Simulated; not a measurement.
# ZrSeS monolayer, Janus: vibrational entropy S against temperature, fitted and tested on a withheld row

System: ZrSeS monolayer, Janus, 1 Zr, 1 S and 1 Se in the cell. Cell as run: a = 3.685, b = 3.685, c = 30.000 Å, angles 90.0, 90.0, 120.0°, 3 atoms. From the study “Lattice dynamics of ZrSeS monolayer, Janus”.

Method: DFT PBEsol, scalar-relativistic, plane waves, PAW; PAW set soft_1. Settings shared by all rows: cutoff 420 eV, 12×12×1 k-mesh, 6×6×1 q-mesh, fixed occupations, PAW set soft 1. Values taken over the cell's volume include its vacuum. The program's warnings: phonon interpolation lacks quadrupole term. Without the field, the optical modes at Γ span 117 to 319 cm⁻¹. In a sheet or slab the interpolated bending branch near Γ is rough, since the rotational sum rule isn't imposed. The starting cell was built on a prototype and not taken from a measurement. These are harmonic frequencies at zero temperature: anharmonic shifts, linewidths and thermal expansion are left out.

Harmonic thermodynamic functions per atom, from the density of states. Interpolated from a 6×6×1 q mesh.

The table, with one value held back:

| temperature (K) | vibrational entropy S (J/mol-atom/K) |
| --- | --- |
| 0 | 0.00 |
| 100 | 11.75 |
| 200 | 24.50 |
| 300 | 33.56 |
| 400 | ? |
| 500 | 45.73 |
| 600 | 50.17 |
| 700 | 53.95 |
| 800 | 57.24 |
| 900 | 60.15 |
| 1000 | 62.76 |

Q: What vibrational entropy S should the row at temperature = 400 K hold? Fit a suitable law to the other rows.

**Law.** At high temperature the harmonic entropy is S = 3R [ln(T/θ₀) + 1] + b/T², with kθ₀ the geometric mean of ħω, so S − 3R ln T is a straight line in 1/T² (3R = 24.943 J/(mol K), T in K). Only rows from 300 K up are used. In symbols, S − 3R ln T = c0 + c1 (10⁴/T²), with vibrational entropy S in J/mol-atom/K.

**Fit.** Least squares on 7 rows: the means are 0.0338953 for 10⁴/T² and -109.344 for S − 3R ln T; the sums about the means are Sxx = 0.00758787 and Sxy = 0.0624388. So c1 = Sxy/Sxx = 8.2288 and c0 = -109.344 − c1 × 0.0338953 = -109.623.

| temperature (K) | 10⁴/T² | S − 3R ln T | computed | fit | computed − fit |
| --- | --- | --- | --- | --- | --- |
| 300 | 0.11111 | -108.7117 | 33.56 | 33.563 | -0.003 |
| 500 | 0.04 | -109.2835 | 45.73 | 45.720 | 0.010 |
| 600 | 0.027778 | -109.3912 | 50.17 | 50.167 | 0.003 |
| 700 | 0.020408 | -109.4562 | 53.95 | 53.951 | -0.001 |
| 800 | 0.015625 | -109.4969 | 57.24 | 57.243 | -0.003 |
| 900 | 0.012346 | -109.5249 | 60.15 | 60.153 | -0.003 |
| 1000 | 0.01 | -109.5429 | 62.76 | 62.762 | -0.002 |

The intercept is 3R (1 − ln θ₀), so θ₀ = exp(1 − c0/3R) = 220 K, or 153 cm⁻¹.

**Prediction.** At temperature = 400 K, 10⁴/T² = 0.0625, the fit gives S − 3R ln T = -109.1087, so the law predicts 40.339 J/mol-atom/K. The computed value is 40.35 J/mol-atom/K, 0.011 above the prediction (under 0.1 % of it). The row lies between fitted rows, so this is an interpolation.

Measured cost: 20 min on 4 threads of Arm Neoverse V1, shared host (DFPT phonons, PBEsol, ZrSeS, 3 atoms, k-mesh 12×12×1, cutoff 420 eV, q-mesh 6×6×1).

[Hosts, paths, dates, database ids (printed as entryN), source tags and the programs' standing remarks are cut or masked in the printed files.]
